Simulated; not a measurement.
# Simulated STM of Al(110) with every third atom of each close-packed row removed, part 2 of 2

What would an STM show on Al(110) with every third atom of each close-packed row removed at several biases?

Plane-wave DFT, PBEsol, built-in PAW (the session's first sound run).

So far, work function, upper face (eV): step 2 (relaxation) 4.24.

**3. Band densities for the images (continued)**

Band density in the cb plane at fractional x = 0.000, with atoms of Al within 0.2 Å of it.

Ten steps, logarithmic in the rise over the least value, from '0' (0.00 × 1e-3 Å⁻³) to '9' (9.32 × 1e-3 Å⁻³), each cell a mean:
```
00000001246789766777775578888768998643100000
00000001245788877777777788878999997642100000
00000001235678877667788887778999987532100000
00000001134567777666788887667888876432100000
00000000123567777777788887666777654321000000
00000000123567777777778888766666543211000000
00000000124567656887765567766555432210000000
00000000124566556887764457765554432110000000
00000000124567656887776667766555433210000000
00000000123567777777778888766666543211000000
00000000124567777777788887667777765321000000
00000001234567777666788887667888876432100000
00000001235678877667788887778999987542100000
00000001245789876777777778888899997642100000
00000001246799756777775579988667998643100000
00000001246788756777775579988656897643100000
00000001235788766777777788888767887542100000
00000001234678877666778777778888876532100000
00000001134567776555677766678888876432100000
00000001134567776555677766678888876432100000
00000001234678877666778788778888876532100000
00000001245788766777777789888667887642100000
00000001246788656787775579988656898643100000
```
Columns run along c (16.0 Å, from fractional 0.13 to 0.84 of the cell), rows up along b (8.6 Å). Atoms in or near the plane, at fractional coordinates: Al at (0.37, 0.00), Al at (0.37, 0.33), Al at (0.37, 0.67), Al at (0.50, 0.99), Al at (0.50, 0.34), Al at (0.50, 0.67), Al at (0.62, 0.01), Al at (0.62, 0.33).

Band density in the cb plane at fractional x = 0.000, with atoms of Al within 0.2 Å of it.

Ten steps, logarithmic in the rise over the least value, from '0' (0.00 × 1e-2 Å⁻³) to '9' (3.20 × 1e-2 Å⁻³), each cell a mean:
```
00000012356899766888875578888768998753210000
00000012346789877777887788878899998643110000
00000011345788877777788887777899987542100000
00000001245677776677788887767788765432100000
00000001245678877777788888766666654321000000
00000001245788877887788888776655443210000000
00000001245788766888876678876554332110000000
00000001246788656888875568876544322100000000
00000001245788767888887678876554432110000000
00000001245788877777788888766655543211000000
00000001245678777777788888766676654321000000
00000001245678776677788887667788876432100000
00000011345788877777788887777899987542100000
00000012346799877888887788888889998643210000
00000012356899766888875578888667998753210000
00000012356899766888876579988667998753210000
00000011346789877777887788888768998753210000
00000001245678877777788887888889987653210000
00000001235677776666778777777888987653210000
00000001235677777666778777777888987653210000
00000001245788877777788888888788998653210000
00000011346799867787887788888667998753210000
00000012356899766888875579988666998753210000
```
Columns run along c (16.0 Å, from fractional 0.13 to 0.84 of the cell), rows up along b (8.6 Å). Atoms in or near the plane, at fractional coordinates: Al at (0.37, 0.00), Al at (0.37, 0.33), Al at (0.37, 0.67), Al at (0.50, 0.99), Al at (0.50, 0.34), Al at (0.50, 0.67), Al at (0.62, 0.01), Al at (0.62, 0.33).

Band density in the cb plane at fractional x = 0.000, with atoms of Al within 0.2 Å of it.

Ten steps, logarithmic in the rise over the least value, from '0' (0.000 Å⁻³) to '9' (0.054 Å⁻³), each cell a mean:
```
00000001346899766888876578888778998653110000
00000001346789877788887788878899997643100000
00000001245788887777788888777899986532100000
00000001235678887777788888767788765431100000
00000001235678887777788998766666654321000000
00000001245788877888888888876555433210000000
00000001245788766888886678876544322110000000
00000001245788656888886568876543321100000000
00000001245788767888887678876544332110000000
00000001235688887888888898876555543210000000
00000001235678887777788988766676654321000000
00000001235678887777788888767788876432100000
00000001245788887777888888777899987542100000
00000001346789877888887788888889998643100000
00000001346899766888875579988767998653210000
00000001346899766888886579988667998653210000
00000001245789877788887788888768998653210000
00000001235678887777888888888788987643110000
00000001234678877667788777777788887543110000
00000001234678887667788877777788887543110000
00000001235688887777888888888778987643110000
00000001246789867888887789988767998653210000
00000001346899766888876579988667998653210000
```
Columns run along c (16.0 Å, from fractional 0.13 to 0.84 of the cell), rows up along b (8.6 Å). Atoms in or near the plane, at fractional coordinates: Al at (0.37, 0.00), Al at (0.37, 0.33), Al at (0.37, 0.67), Al at (0.50, 0.99), Al at (0.50, 0.34), Al at (0.50, 0.67), Al at (0.62, 0.01), Al at (0.62, 0.33).

By hand: a state at energy E under a flat barrier decays with κ = 0.512 √(barrier in eV) Å⁻¹. For the window at +0.1 V the mean barrier is 4.26 − (+0.05) = 4.21 eV, so κ = 1.05 Å⁻¹ for states at the zone centre; the fit gives 1.04 Å⁻¹. The two agree.

Over the biases and setpoints the corrugation runs from 0.69 to 1.5 Å.

**4. Another functional: hamiltonian.xc = "pbe"**

This step: plane-wave DFT, PBE, built-in PAW; Tersoff-Hamann images, but for the change named below.

The geometry is kept and the functional is PBE; other changes against the main runs: but for the change named below files.

Contents of input.yaml:

```yaml
crystal:
  lattice:
    - [4.05, 0.0, 0.0]
    - [0.0, 8.5913473914, 0.0]
    - [0.0, 0.0, 22.7275649276]
  atoms:
    - { symbol: Al, position: [0.0, 1.7e-09, 0.3739951916] }
    - { symbol: Al, position: [0.0, 0.3333333317, 0.3739951916] }
    - { symbol: Al, position: [0.0, 0.6666666667, 0.3739951916] }
    - { symbol: Al, position: [0.5, 0.1666666667, 0.4369975958] }
    - { symbol: Al, position: [0.5, 0.5000000017, 0.4369975958] }
    - { symbol: Al, position: [0.5, 0.8333333317, 0.4369975958] }
    - { symbol: Al, position: [0.0, -0.0066118156, 0.4963604196] }
    - { symbol: Al, position: [0.0, 0.339945149, 0.4963604196] }
    - { symbol: Al, position: [0.0, 0.6666666667, 0.501508491] }
    - { symbol: Al, position: [0.5, 0.1666666667, 0.5566829767] }
    - { symbol: Al, position: [0.5, 0.5032160796, 0.5644104654] }
    - { symbol: Al, position: [0.5, 0.8301172537, 0.5644104654] }
    - { symbol: Al, position: [0.0, 0.0070973964, 0.6158378619] }
    - { symbol: Al, position: [0.0, 0.326235937, 0.6158378619] }
kpoints:
  mp_grid: { grid: [16, 8, 1] }
hamiltonian:
  xc: pbe
scf:
  occupations: { method: fermi_dirac, width: 0.05 }
  convergence: { dr2_threshold: 1.0e-09 }
  n_extra_bands: 28
efield:
  axis: 3
  dipole_correction: true
  ramp_position: 0.97
  ramp_width: 0.06
output:
  band_densities: [{ e_range: [-0.5, 0] }, { e_range: [0, 0.5] }]
  write_potential: true
  write_density: true
  volumetric_format: npy
```

Launch:

```sh
dft run input.yaml --threads 2 --pin off --max-ram 3072MiB --backend cpu --events-out ev --progress --plain --runs-dir out
```

The job ended after 3.5 min (2 threads of Arm Neoverse N1, shared host; peak memory 2.1 GiB).

Numbers from this step:

```
energy at zero smearing        : -7520.5907 eV
work function, upper face      : 4.225 eV
work function, lower face      : 4.055 eV
dipole along the normal        : -0.03261 e·Å
decay constant at -0.5 V       : 1.087 Å⁻¹
decay constant at +0.5 V       : 1.066 Å⁻¹
step between the vacuum levels : 0.1696 eV
```

The work function comes to 4.22 eV, -0.03 eV from the first level.

**5. Another functional: hamiltonian.xc = "r2scan"**

This step: plane-wave DFT, r2SCAN, built-in PAW; Tersoff-Hamann images, but for the change named below.

The geometry is kept and the functional is r2SCAN; other changes against the main runs: but for the change named below files and cutoff 420 → 500.

Changes to input.yaml since step 4:

```diff
@@ -23,3 +23,3 @@
 hamiltonian:
-  xc: pbe
+  xc: r2scan
 scf:
```

Elapsed: 7.6 min, on 2 threads; peak memory 2.5 GiB; 15 min of CPU time.

Numbers from this step:

```yaml
energy_at_zero_smearing: -7560.7193 eV
work_function_upper_face: 4.316 eV
work_function_lower_face: 4.109 eV
dipole_along_the_normal: -0.03980 e·Å
decay_constant_at_minus_0p5_v: 1.136 Å⁻¹
decay_constant_at_plus_0p5_v: 1.121 Å⁻¹
step_between_the_vacuum_levels: 0.2070 eV
```

The work function comes to 4.32 eV, +0.06 eV from the first level.

**6. A changed input**

This step: plane-wave DFT, PBEsol, built-in PAW; Tersoff-Hamann images.

A run with a changed input: it repeats the earlier run that gave the images with kpoints.mp_grid.grid from [16, 8, 1] to [4, 2, 1]; its output block differs too.

Changes to input.yaml since step 5:

```diff
@@ -21,5 +21,5 @@
 kpoints:
-  mp_grid: { grid: [16, 8, 1] }
+  mp_grid: { grid: [4, 2, 1] }
 hamiltonian:
-  xc: r2scan
+  xc: pbesol
 scf:
```

Elapsed: 22 s, on 2 threads; peak memory 0.85 GiB.

```csv
quantity,this run,earlier run,difference
"work function, upper face (eV)",4.287,4.258,0.029
"work function, lower face (eV)",4.127,4.097,0.031
dipole along the normal (e·Å),-0.03071,-0.03106,3.5e-4
decay constant at -0.5 V (Å⁻¹),1.153,1.096,0.057
decay constant at +0.5 V (Å⁻¹),1.019,1.076,-0.057
```

What moves beyond 0.01 in its unit (for the dipole 0.5 % and 5e-5 e·Å): decay constant at -0.5 V (+0.0573 Å⁻¹), decay constant at +0.5 V (-0.0571 Å⁻¹), work function, lower face (+0.0307 eV), work function, upper face (+0.0289 eV) and dipole along the normal (+0.000354 e·Å).

The change shows in the results, which are not taken further.

**7. The same run with other settings**

An input spoilt on purpose, to show how the run answers: it repeats the earlier run that gave the images with crystal.atoms[0].spin to 2.0, and scf.max_iter set to 100; its output block differs too.

Changes to input.yaml since step 6:

```diff
@@ -6,3 +6,3 @@
   atoms:
-    - { symbol: Al, position: [0.0, 1.7e-09, 0.3739951916] }
+    - { symbol: Al, position: [0.0, 1.7e-09, 0.3739951916], spin: 2.0 }
     - { symbol: Al, position: [0.0, 0.3333333317, 0.3739951916] }
@@ -21,3 +21,3 @@
 kpoints:
-  mp_grid: { grid: [4, 2, 1] }
+  mp_grid: { grid: [16, 8, 1] }
 hamiltonian:
@@ -28,2 +28,3 @@
   n_extra_bands: 28
+  max_iter: 100
 efield:
```

The job ended after 0.04 s (2 threads; peak memory 0.03 GiB).

The program refused the input before any cycle.

The program's message: “Error: inconsistent input (magnetization.spin_polarized): false but per-atom `spin:`, `per_species`, `initial_magnetization`, `magnetic_field`, or `spin_locking` is set”

The fault put into the input: a moment without spin polarisation.

**8. What came out**

| Quantity | Value |
| --- | --- |
| work function | 4.26 eV |
| filled states, sample bias -0.1 V, setpoint the mean density at 4 Å | corrugation 1.3 Å, highest over Al |
| filled states, sample bias -0.5 V, setpoint the mean density at 4 Å | corrugation 1.5 Å, highest 1.4 Å off the nearest upper atom (Al) |
| filled states, sample bias -1 V, setpoint the mean density at 4 Å | corrugation 1.4 Å, highest 1.4 Å off the nearest upper atom (Al) |
| empty states, sample bias +0.1 V, setpoint the mean density at 4 Å | corrugation 0.78 Å, highest over Al |
| empty states, sample bias +0.5 V, setpoint the mean density at 4 Å | corrugation 0.69 Å, highest over Al |
| empty states, sample bias +1 V, setpoint the mean density at 4 Å | corrugation 0.84 Å, highest over Al |

**Reading.** The bright spots lie over Al or, by bias and height, over a site between the upper atoms in the filled states and over Al in the empty states, with corrugations from 0.69 to 1.5 Å. Between 3 and 5 Å the density falls as exp(−2κz) with κ from 1.03 to 1.12 Å⁻¹, so the current drops by a factor of 7.9 to 9.5 per ångström. Windows of 0.1 eV or less hold few states of the mesh, so their images are sensitive to sampling. The Tersoff-Hamann model takes an s-wave tip and leaves out forces between tip and sample. Images nearer than 3 Å are at the edge of what it can describe. The in-plane cell was held at the value typed in, not relaxed.

[Logs are printed without paths, hosts, clocks, repeated set-up lines and the standing remarks that a program may print on its own settings, such as how far it seeks lower states.]

[Hosts, paths, dates, database ids (printed as entryN), source tags and the programs' standing remarks are cut or masked in the printed files.]
